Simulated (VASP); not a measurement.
# Shear deformation potential and valley populations of the cube-axis conduction valleys in GaP under biaxial (001) strain

## What is wanted

Gallium phosphide has an indirect gap, with its lowest conduction valleys on the cube axes, at or near X. Biaxial strain in the (001) plane separates the valley pair along the normal (z) from those in the plane (x and y). Because each valley is heavier along its axis than across it, the sharing of electrons among them affects the conductivity of a strained layer.

Three numbers are needed: the shear deformation potential $\Xi_u$, the splitting it predicts at an imposed strain of −2.0 %, which was kept out of the fit, and the share of electrons in the z valleys at 350 K under an equal biaxial tension of 0.4 GPa with the normal free of stress.

| quantity | symbol | value | unit | origin |
| --- | --- | --- | --- | --- |
| strain along the normal [001] of the case to be predicted | $\varepsilon_\perp^*$ | 1.772 | % | computed [1] |
| imposed in-plane strain of the case to be predicted | $\varepsilon_\parallel^*$ | −2 | % | imposed in the run |
| mean in-plane stress, tension positive | $\sigma^*$ | −3.18 | GPa | computed [1] |
| temperature | $T$ | 350 | K | chosen condition |
| process stress of the same kind, tension positive | $\sigma_c$ | 0.4 | GPa | chosen condition |

[1] Computed: VASP 6.6.1, plane waves and PAW, LDA, atoms relaxed at each strain.

Constants: $k_B$ = 8.6173×10⁻⁵ eV/K.

## The model

To first order, a valley's energy is linear in the strain. For strains without shear between the cube axes, symmetry leaves two constants for a valley with axis $\hat a_i$ (Herring and Vogt):

$$\Delta E_i=\Xi_d\,\mathrm{Tr}\,\varepsilon+\Xi_u\,\hat a_i\cdot\varepsilon\cdot\hat a_i .$$

The last factor is $\varepsilon_\perp$ for z and $\varepsilon_\parallel$ for x and y. The trace term and the valence top, from which the energies are counted, are common to all valleys and cancel in the difference:

$$S=E(z)-E(x)=\Xi_u\,\delta,\qquad \delta=\varepsilon_\perp-\varepsilon_\parallel .$$

## Deformation potential

Biaxial (001) series: valley energies above the valence top at Γ; δ = ε⊥ − ε∥; S = E(z) − E(x) (computed: VASP 6.6.1, plane waves and PAW, TB-mBJ potential with spin-orbit coupling, on cells and atoms relaxed with LDA; strains from the relaxation):

| ε∥ (%) | ε⊥ (%) | E(z) (eV) | E(x) (eV) | δ (%) | S (eV) | δ² | δ·S |
| --- | --- | --- | --- | --- | --- | --- | --- |
| −1.5 | 1.332 | 2.3510 | 2.1128 | 2.832 | 0.2382 | 8.020 | 0.6746 |
| −1.0 | 0.889 | 2.3287 | 2.1723 | 1.889 | 0.1564 | 3.568 | 0.2954 |
| −0.5 | 0.447 | 2.3094 | 2.2308 | 0.947 | 0.0786 | 0.897 | 0.0744 |
| 0.5 | −0.456 | 2.2196 | 2.2991 | −0.956 | −0.0795 | 0.914 | 0.0760 |
| 1.0 | −0.905 | 2.1454 | 2.3041 | −1.905 | −0.1587 | 3.629 | 0.3023 |
| 1.5 | −1.371 | 2.0678 | 2.3078 | −2.871 | −0.2400 | 8.243 | 0.6890 |
| sum |  |  |  |  |  | 25.271 | 2.1117 |

A line through the origin has the least-squares slope

$$k=\frac{\sum\delta S}{\sum\delta^2}=\frac{2.1117}{25.271}=0.08356\ \text{eV per \%}.$$

A term in $\delta^2$ would add a multiple of $\sum\delta^3$ to the numerator, and this sum nearly vanishes for rows of both signs. Since one per cent is 0.01,

$$\Xi_u=100\times0.08356=8.356\ \text{eV}.$$

Single rows show how straight the response is. Those at −1.0 % and +1.0 % give

$$\Xi_u^{(c)}=100\times\frac{0.1564}{1.889}=8.280\ \text{eV},\qquad
\Xi_u^{(t)}=100\times\frac{-0.1587}{-1.905}=8.331\ \text{eV}.$$

Both lie below the fit, so a quadratic term alone does not explain the scatter. The row at −1.5 % pulls the fit upward: 0.2382/2.832 is about 0.084 eV per %, or roughly 8.4 eV. The rows therefore fix $\Xi_u$ to between one and two per cent within this level of theory.

## Splitting at −2.0 % strain

The relaxed normal strain of this case gives

$$\delta^*=1.772-(-2.000)=3.772\ \%,$$

$$S^*=\Xi_u\delta^*=8.356\times\frac{3.772}{100}=0.3152\ \text{eV}.$$

In-plane compression raises the z valleys relative to the in-plane ones; tension lowers them.

## From process stress to splitting

Rows of the tested kind either side of rest (computed: VASP 6.6.1, plane waves and PAW, LDA, atoms relaxed at each strain):

| imposed strain (%) | δ (%) | σ (GPa, tension +) |
| --- | --- | --- |
| −1.0 | 1.889 | −1.539 |
| 1.0 | −1.905 | 1.441 |

The two rows either side of rest give the slope against stress. One eV times one per cent is 10 meV, hence

$$\frac{\mathrm dS}{\mathrm d\sigma}=10\times8.356\times\frac{-1.905-1.889}{1.441-(-1.539)}
=10\times8.356\times\frac{-3.794}{2.980}=-106\ \text{meV/GPa}.$$

The elastic part of this slope can be checked separately. Subtracting Hooke's law for the free normal from that for the plane gives $\sigma=-(C_{11}-C_{12})\,\delta$. The rows thus imply $C_{11}-C_{12}=2.980/0.03794\approx79$ GPa, a computed LDA value that can be held against a sound-velocity measurement.

For $\sigma_c=0.4$ GPa,

$$S_c=\frac{-106\times0.4000}{1000}=-0.0424\ \text{eV}.$$

This takes the response as linear in stress. The +1.0 % row alone gives −0.1587/1.441, or −110 meV/GPa, about 4 % larger in size. At the much smaller process stress the error from assuming linearity should be near one per cent; any error in $\Xi_u$ itself comes on top.

## Sharing of the electrons

The thermal energy and the Boltzmann factor of a z valley against an in-plane valley are

$$k_BT=8.6173\times10^{-5}\times350=0.03016\ \text{eV},$$

$$B=e^{-S_c/k_BT}=\exp\!\left(\frac{0.0424}{0.03016}\right)=4.079 .$$

With one z valley to two in-plane valleys, all of equal density-of-states mass, the z share is

$$f=\frac{B}{B+2}=\frac{4.079}{4.079+2}=0.671,$$

against a third without strain. The effective density of states, counted from the lowered z edge and relative to its unstrained value, is

$$\frac{N_c'}{N_c}=\frac{1+2/B}{3}=\frac{1+2/4.079}{3}=0.497 .$$

## Test against the withheld calculation

| quantity | by hand | reference | unit | hand value less reference |
| --- | --- | --- | --- | --- |
| valley splitting E(z) − E(x), biaxial strain in the (001) plane, imposed strain −2.0 % | 0.3152 | 0.3147 (a) | eV | +5.0×10⁻⁴ (+0.2 %) |

(a) Full calculation of the withheld case: VASP 6.6.1, plane waves and PAW, TB-mBJ potential with spin-orbit coupling, on cells and atoms relaxed with LDA.

The difference lies within the scatter of the fitted rows, so the two values agree. The test supports the linear law somewhat beyond the fitted range in compression. It says nothing about larger tension: a TB-mBJ row at +2.0 % was also computed, but is used in neither the fit nor the test. It does not test the absolute size of $\Xi_u$ in real GaP, because fit and reference share the same TB-mBJ treatment and the same LDA cells.

## Answer and limits

The computed deformation potential is 8.36 eV, and the predicted splitting at −2.0 % is 0.315 eV. With this constant, about two thirds of the electrons occupy the z valleys under the process tension. For real GaP that share is only as good as the absolute value of $\Xi_u$, which has not been tested here.

The share also presumes a non-degenerate layer. In a degenerate channel the Fermi level sets the scale for repopulation, and the z share is smaller than the Boltzmann value. The band near X in GaP is also known to have a shallow double minimum, the camel's back, so a single strain-independent mass is an approximation. A channel calculation should use Fermi–Dirac statistics with the computed density of states of each valley.

## The limiting input

The absolute value of $\Xi_u$ limits the accuracy. TB-mBJ is fitted to gaps, not to their change with strain, and nothing tabulated here sets the size of the resulting error. A second series, with r2SCAN and spin-orbit coupling, was also run and is left out, so the tables do not show how far $\Xi_u$ depends on the functional. The splitting is proportional to $\Xi_u$ and, at fixed stress, inversely proportional to $C_{11}-C_{12}$. For the share, $f/(1-f)=B/2$ gives

$$\mathrm df=f(1-f)\,\mathrm d\!\left(\frac{|S_c|}{k_BT}\right).$$

A ten per cent change in $\Xi_u$ therefore moves $f$ by about 0.03 in the same direction. This is a sensitivity, not an error bar; the actual error in $\Xi_u$ may be larger. Optical measurements on GaP under uniaxial stress have been published, and the shear constant drawn from them is the first value to hold against 8.36 eV. That comparison is not made here, and it should come before the share is used for a real layer. A quasiparticle calculation on a few of these strained cells would be a further check; more strain rows at the present level would not test the absolute value.

Wall times in the study that this comes from, which may hold more runs than are used here (VASP, GaP, 2 atoms, cutoff 450 eV), on shared hosts:

| run | level | k-mesh | hardware | runs | wall time |
| --- | --- | --- | --- | --- | --- |
| cell relaxation | LDA | 10×10×10 | 8 MPI ranks of Intel Xeon Platinum 8488C (Sapphire Rapids) | 2 | 3.6 to 6.8 s each |
| relaxation of atoms | LDA | 10×10×10 | 2 MPI ranks of Intel Xeon Platinum 8488C (Sapphire Rapids) | 19 | 10 to 22 s each |
| SCF and bands | TB-mBJ, spin-orbit | 8×8×8 | 2 MPI ranks of Intel Xeon Platinum 8488C (Sapphire Rapids) | 9 | 3.2 to 6.8 min each |
| SCF and bands | r2SCAN, spin-orbit | 8×8×8 | 2 MPI ranks of Intel Xeon Platinum 8488C (Sapphire Rapids) | 9 | 5.7 to 9.4 min each |
